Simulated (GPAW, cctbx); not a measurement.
# How far are the atoms of Nb2TlSe4 from free atoms?

Aim: compute the bonding part of the density of Nb2TlSe4, find which reflections carry it, and see how it biases an ordinary refinement.

The start was made by putting kin elements into a known structure type; the compound need not exist, or be stable, in this form. All numbers below are calculated.

### 1. Find the equilibrium geometry

The density hangs on the geometry, so cell and atoms are relaxed first, with the symmetry held. The cutoff is set higher than for the density because stress converges slowly with plane waves.

Settings: GPAW 26.7.0, PBE, 570 eV, 5×5×1 k-points (along the axes of the calculation cell), Fermi–Dirac width 0.05 eV, BFGS to 0.03 eV/Å.

```text
cell
1.0
     3.620000000    0.000000000    0.000000000
    -1.810000000    3.135011962    0.000000000
     0.000000000    0.000000000   14.744000000
Tl Nb Se
1 2 4
Direct
0.000000000 0.000000000 0.037000000
0.666666667 0.333333333 0.751000000
0.000000000 0.000000000 0.253500000
0.000000000 0.000000000 0.871600000
0.666666667 0.333333333 0.132200000
0.666666667 0.333333333 0.370100000
0.000000000 0.000000000 0.633100000
```

```console
$ OMP_NUM_THREADS=1 mpirun -n 4 gpaw python run.py > gpaw.log
```

```text
BFGS:    0      -38.730478        5.073742
BFGS:    1      -39.547270        4.342223
BFGS:    2      -40.827909        2.738042
BFGS:    3      -41.540355        2.021586
...
BFGS:   33      -42.761084        0.077618
BFGS:   34      -42.761568        0.056935
BFGS:   35      -42.761799        0.014874
cell  3.4902 3.4902 15.9547  90.00 90.00 120.00
volume 168.312 A^3, largest force 0.014 eV/A, largest stress 0.01 GPa
```

After 35 steps the volume has changed by +0.6 % and the energy by -4.031 eV; the largest stress left is 0.01 GPa. It took 7 min on 4 cores of Arm Neoverse V1 (shared host), peak memory 1.4 GiB.

Relaxed structure: P3m1 (no. 156), a = 3.4902 Å, b = 3.4902 Å, c = 15.9547 Å, α = 90.00°, β = 90.00°, γ = 120.00°.

| atom | mult. | x | y | z |
| --- | --- | --- | --- | --- |
| Tl1 | 1 | 0 | 0 | 0.0186 |
| Nb1 | 1 | 2/3 | 1/3 | 0.7146 |
| Nb2 | 1 | 0 | 0 | 0.2946 |
| Se1 | 1 | 0 | 0 | 0.8189 |
| Se2 | 1 | 2/3 | 1/3 | 0.1899 |
| Se3 | 1 | 2/3 | 1/3 | 0.3991 |
| Se4 | 1 | 0 | 0 | 0.6106 |

### 2. The all-electron density

X-rays see the whole electron density, so the PAW density is rebuilt with its core regions. Subtracting spherical free atoms from the same code cancels the cores and leaves the deformation density Δρ, the part due to bonding.

Settings: PBE, 450 eV, 6×6×2 k-points (along the axes of the calculation cell), Fermi–Dirac width 0.05 eV; primitive cell of 7 atoms.

```console
$ OMP_NUM_THREADS=1 mpirun -n 4 gpaw python run.py > gpaw.log
```

```text
|iter:   1|       0s |  -45.314155 | -0.08 |       |
|iter:   2|       2s |  -44.504676 | -1.72 | -1.05 |
|iter:   3|       3s |  -43.861382 | -0.92 | -1.12 |
...
|iter:  13|      16s |  -42.616464c| -6.36 | -3.58 |
|iter:  14|      17s |  -42.616459c| -6.91 | -3.97 |
|iter:  15|      19s |  -42.616450c| -7.53c| -4.39c|
```

```text
grid (36, 36, 160)  electrons 299.000  moved by bonding 1.609 e
deformation density beyond 0.5 A of the nuclei: max 0.116, min -0.142 e/A^3
atom        x       y       z   Voronoi charge  moment
Tl1    0.0000  0.0000  0.0186      0.130       0.00
Nb2    0.6667  0.3333  0.7146      0.318       0.00
Nb3    0.0000  0.0000  0.2946      0.296       0.00
Se4    0.0000  0.0000  0.8189     -0.211       0.00
Se5    0.6667  0.3333  0.1899     -0.212       0.00
Se6    0.6667  0.3333  0.3991     -0.157       0.00
Se7    0.0000  0.0000  0.6106     -0.162       0.00
mean inner potential of superposed free atoms 17.844 V
total magnetic moment 0.000 muB
```

Deformation density in a plane through the shortest contact of the Nb atom at the origin, in 0.01 e/Å³ (clipped at ±99); x from -1.6 to 4.2 Å, y from 2.4 down to -2.4 Å:

```text
 -8   4  10   0   .   .  -1  -1  -2  -1  -1  -1  -1  -1  -1  -1
 -9   2   6   3  -3  -2   0  -1  -1  -1  -1  -1  -1  -1  -1   0
 -2   2   4   6   9  10   6   1   0  -1  -1  -1  -1  -1   0   0
  2   2   2   2   7   8   4   1   1  -1  -2  -1  -1   0   0   0
  2   1  -4  -9  -6  -6  -6   0   3   1  -2   0   2   1   0   0
  1  -2  -9  -7   .  -5  -9   2   9   3  -3   .   5   2   0  -1
  0  -4  -9   .   .   .  -6   5  12   2   .   .   .   1  -1  -1
  2   0  -7  -7   .  -5 -10   2   8   1  -7   .  -2  -2  -2  -1
  4   6   1  -8  -8  -9  -6   1   5   5   5   5   4   0  -1  -1
  3   7   5  -1  -4  -2   1   2   3   5  10  11   6   2   0  -1
  1   3   2   1   0   1   2   2  -1  -4  -1   1   0   1   1   0
  0  -1   0   0   0   1   1   0  -7 -11  -8  -8 -10   1   6   3
  0  -2  -1  -1  -1   0   0  -3  -9   1   .   .  -7   4  11   3
```

Atoms in or within 0.15 Å of the plane: Nb (0.0, 0.0), Se (2.6, 0.0) Å. Dots mark points within about 0.45 Å of a nucleus; large values next to them are atomic features.

Se gains most (-0.19 e) and Nb loses most (+0.31 e), in averages over each element's sites, as electronegativity suggests. Such charges fall far short of formal ones, since overlapping free atoms already put density on their neighbours. Along the shortest contact from the Nb atom at the map's origin, Nb–Se at 2.61 Å, Δρ is +0.10 e/Å³ at the midpoint and highest, +0.12, 1.51 Å from Nb (points within 0.5 Å of a nucleus left out): a bond charge, the mark of covalency, pulled towards Se. At the midpoints of other shortest contacts it is +0.02 (Tl–Se, 3.19 Å) and +0.01 (Se–Se, 3.32 Å) e/Å³. Point values carry grid noise of about 0.01 e/Å³. The run needed 15 iterations, 26 s.

### 3. From the density to structure factors

The Fourier components of Δρ, added to those of the free atoms, give the static X-ray structure factors; the Mott–Bethe relation turns them into the Fourier components V of the potential that fast electrons feel.

```text
static structure factors of the conventional cell: F in electrons, V (Mott-Bethe) in volts
   h  k  l      d  |F| table  |F| free   |F| DFT   change   |V| free  |V| DFT  change %
   0  0  1 15.9547    34.251    34.230    34.183   -0.047     0.519    0.816     57.1
   0  0  2  7.9774    25.134    25.114    25.270    0.156     3.293    2.972     -9.7
   0  0  3  5.3182    95.241    95.160    95.075   -0.085     4.331    4.397      1.5
   0  0  4  3.9887    58.197    58.147    57.877   -0.270     1.959    2.076      5.9
   0  0  5  3.1909   112.779   112.838   113.483    0.645     4.224    4.044     -4.3
   1  0  0  3.0226   141.195   141.201   141.242    0.041     5.987    5.976     -0.2
   1  0 -1  2.9698    58.614    58.592    58.543   -0.049     1.929    1.912     -0.9
   1  0  1  2.9698    70.934    70.940    71.136    0.196     2.225    2.191     -1.5
   1  0 -2  2.8265    55.170    55.151    55.059   -0.092     2.198    2.244      2.1
   1  0  2  2.8265    66.344    66.323    66.290   -0.033     2.147    2.152      0.2
   0  0  6  2.6591    70.459    70.439    70.572    0.133     2.182    2.157     -1.2
   1  0  3  2.6278   115.849   115.808   115.448   -0.360     4.623    4.697      1.6
   1  0 -3  2.6278    50.409    50.400    50.375   -0.025     1.964    1.971      0.3
   1  0  4  2.4090   129.231   129.251   129.089   -0.163     5.396    5.423      0.5
```

The largest X-ray change is +0.65 e on 005, 0.6 % of |F|. For electrons V goes as (Z − F)/g², so a change of F counts against Z − F, which is small at low angle and wherever the atoms' terms cancel: |V| of 001 moves by +57.1 % (0.52 to 0.82 V) against -0.1 % in |F|. The last three rows still change by up to 0.36 e; the table stops while the angles are still low. The tabulated Hartree–Fock atoms differ from the free DFT atoms by up to 0.08 e, so the choice of reference atom matters too.

### 4. Which functional?

The same geometry is run with other functionals, to see whether the bonding signal is larger than the spread between approximations. Free atoms are LDA for LDA and PBE otherwise; meta-GGAs and hybrids keep PBE cores. Any other changed setting is in the row's label.

```
 run  ΔF 005 (e)  ΔF 103 (e)  ΔF 004 (e)  q(Se) (e)  moved (e)  time
 PBE      +0.645      -0.360      -0.270     -0.185      1.609  26 s
 LDA      +0.597      -0.357      -0.256     -0.179      1.531  25 s
SCAN      +0.739      -0.371      -0.288     -0.209      1.700  81 s
```

At the base's settings ΔF(005) spans +0.597 to +0.739 e, a spread of 22 % of the PBE value; over the three listed reflections the spread is at most 22 %, so sign and size hold across the functionals. Times are from shared hosts.

### 5. Refining ordinary atoms against data with bonding

Routine crystallography fits spherical atoms. To see the bias, intensities are simulated from tabulated atoms plus the DFT change ΔF, so that bonding alone can misfit (10968 reflections of the full sphere, merged to the counts below, to 0.4 Å, 1.5 % proportional noise plus counting noise, assumed isotropic U as listed, Δρ smeared by the mean U) and refined with cctbx over different ranges.

```csv
range,data,R1,GooF,U Tl1 (true 0.006),U Nb1 (true 0.0078),U Nb2 (true 0.0078),U Se1 (true 0.0084),largest shift (Å),"Δρ max, min (e/Å³)"
all data,2328,0.0070,0.95,0.0060,0.0078,0.0078,0.0084,0.0002,"0.46, -0.72"
"low resolution, d > 0.84",308,0.0049,0.98,0.0060,0.0077,0.0077,0.0083,0.0006,"0.24, -0.31"
"high order, d < 0.75",1898,0.0081,0.95,0.0060,0.0078,0.0078,0.0084,0.0003,"0.60, -0.58"
"occupancies free, d > 0.7",508,0.0050,0.96,0.0060,0.0078,0.0078,0.0083,0.0003,"0.32, -0.28"
```

With all data GooF is 0.95, so at this noise the bonding hardly shows; the top residual peak lies 2.04 Å from Tl and 2.04 Å from Tl. No U is off by more than 3 s.u. at low resolution. With Tl1 held at 1 and the scale free, the other occupancies refine to Nb1 1.000(0.002), Nb2 1.000(0.002), Se1 1.000(0.003) and Se2 1.000(0.003), within three s.u. of full.

### 6. Answer

Bonding moves 1.61 e in the primitive cell of Nb2TlSe4 and changes the structure factors of the conventional cell in the table above by at most 0.65 e (005, 0.6 %), and among reflections above 2 % of the strongest by up to 0.6 % (002). The shortest bond, Nb–Se, has Δρ = +0.10 e/Å³ at its midpoint, a covalent bond charge. At the base's settings ΔF(005) spans +0.597 to +0.739 e, a spread of 22 % of the PBE value; over the three listed reflections the spread is at most 22 %, so sign and size hold across the functionals. With all data GooF is 0.95, so at this noise the bonding hardly shows. Limits: static density, frozen cores, no spin–orbit coupling.

[Outputs are excerpts: Python notices, other lines and further rows are left out; steps that failed or that the build refused (PBEsol, TPSS) are not shown.]

[Logs are printed without paths, hosts, clocks, repeated set-up lines and the standing remarks that a program may print on its own settings, such as how far it seeks lower states.]
